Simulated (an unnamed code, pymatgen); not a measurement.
## Powder pattern of BiN

Space group Fm-3m (no. 225), a = 5.0839 Å.

| site | atom | x | y | z |
| --- | --- | --- | --- | --- |
| 4b | Bi | 0 | 1/2 | 0 |
| 4a | N | 0 | 0 | 0 |

A made-up structure: cell and coordinates come from a PBEsol relaxation of a made-up starting structure.

Give the powder pattern for Cu Kα (mean) X-rays, λ = 1.54184 Å, 2θ from 0° to 115° (all lines; isotropic B of 1.06 Å² (Bi) and 1.91 Å² (N)).

```tsv
2θ (°)	d (Å)	I	hkl
30.455	2.9352	100.0	111
35.309	2.5419	65.3	200
50.796	1.7974	42.9	220
60.389	1.5328	40.2	311
63.376	1.4676	13.6	222
74.682	1.2710	5.9	400
82.750	1.1663	15.0	331
85.399	1.1368	15.9	420
95.955	1.0377	12.2	422
103.988	0.9784	12.8	511, 333
```

The strongest lines are 111 at 30.45°, 200 at 35.31° and 220 at 50.80°. Calculated with pymatgen: kinematic powder X-ray diffraction, neutral independent atoms without anomalous dispersion, Lorentz-polarisation factor of an unpolarised beam without monochromator.

Intensity goes as |F|² × multiplicity × Lorentz-polarisation factor, with F = Σ f exp(−B s²) × Σ exp 2πi(hx + ky + lz) over the elements, s = sin θ/λ (f in electrons):

| hkl | s (Å⁻¹) | Bi: f·T × phase sum | N: f·T × phase sum | abs F | m | LP | I |
| --- | --- | --- | --- | --- | --- | --- | --- |
| 111 | 0.170 | 70.48 × (-4.00) | 4.77 × (4.00) | 262.8 | 8 | 26.2 | 100.0 |
| 220 | 0.278 | 58.96 × (4.00) | 2.99 × (4.00) | 247.8 | 12 | 8.4 | 42.9 |
| 200 | 0.197 | 67.67 × (4.00) | 4.29 × (4.00) | 287.8 | 6 | 19.0 | 65.3 |

For 111, |F| is 87 % of what all atoms in phase would give; for 220 it is 100 %.

Give the powder pattern for neutrons of λ = 1.1545 Å, 2θ from 2° to 80° (all lines; isotropic B of 0.69 Å² (Bi) and 1.49 Å² (N)).

```csv
2θ (°),d (Å),I,hkl
22.684,2.9352,0.2,111
26.252,2.5419,100.0,200
37.465,1.7974,94.4,220
44.245,1.5328,0.0,311
46.324,1.4676,39.7,222
54.024,1.2710,21.2,400
59.331,1.1663,0.1,331
61.033,1.1368,64.5,420
67.594,1.0377,51.3,422
72.314,0.9784,0.2,"511, 333"
79.928,0.8987,17.7,440
```

The strongest lines are 200 at 26.25°, 220 at 37.47° and 420 at 61.03°. These are simulated lines (pymatgen; kinematic powder neutron diffraction, constant wavelength, bound coherent scattering lengths of natural elements, Lorentz factor 1/(sin² θ cos θ), nuclear scattering alone).

Intensity goes as |F|² × multiplicity × Lorentz factor, with F = Σ b exp(−B s²) × Σ exp 2πi(hx + ky + lz) over the elements, s = sin θ/λ (b in fm):

| hkl | s (Å⁻¹) | Bi: b·T × phase sum | N: b·T × phase sum | abs F | m | L | I |
| --- | --- | --- | --- | --- | --- | --- | --- |
| 200 | 0.197 | 8.31 × (4.00) | 8.84 × (4.00) | 68.6 | 6 | 19.9 | 100.0 |
| 220 | 0.278 | 8.09 × (4.00) | 8.34 × (4.00) | 65.7 | 12 | 10.2 | 94.5 |
| 400 | 0.393 | 7.67 × (4.00) | 7.43 × (4.00) | 60.4 | 6 | 5.4 | 21.2 |

For 200, |F| is 100 % of what all atoms in phase would give; for 400 it is 100 %.

Scattering powers: Bi Z = 83, b = 8.532 fm and N Z = 7, b = 9.36 fm.

What the underlying runs cost (BiN), all on 4 threads of Arm Neoverse V1, shared host:

| program | run | level | atoms | k-mesh | cutoff | wall time |
| --- | --- | --- | --- | --- | --- | --- |
| pymatgen | X-ray powder pattern | – | – | – | – | 1.6 s |
| pymatgen | neutron powder pattern | – | – | – | – | 2 s |
| unnamed code | cell relaxation | PBEsol | 2 | 8×8×8 | 420 eV | 5.4 s |

[Logs are printed without paths, hosts, clocks, repeated set-up lines and the standing remarks that a program may print on its own settings, such as how far it seeks lower states.]

[A formula made up here can match a known compound.]
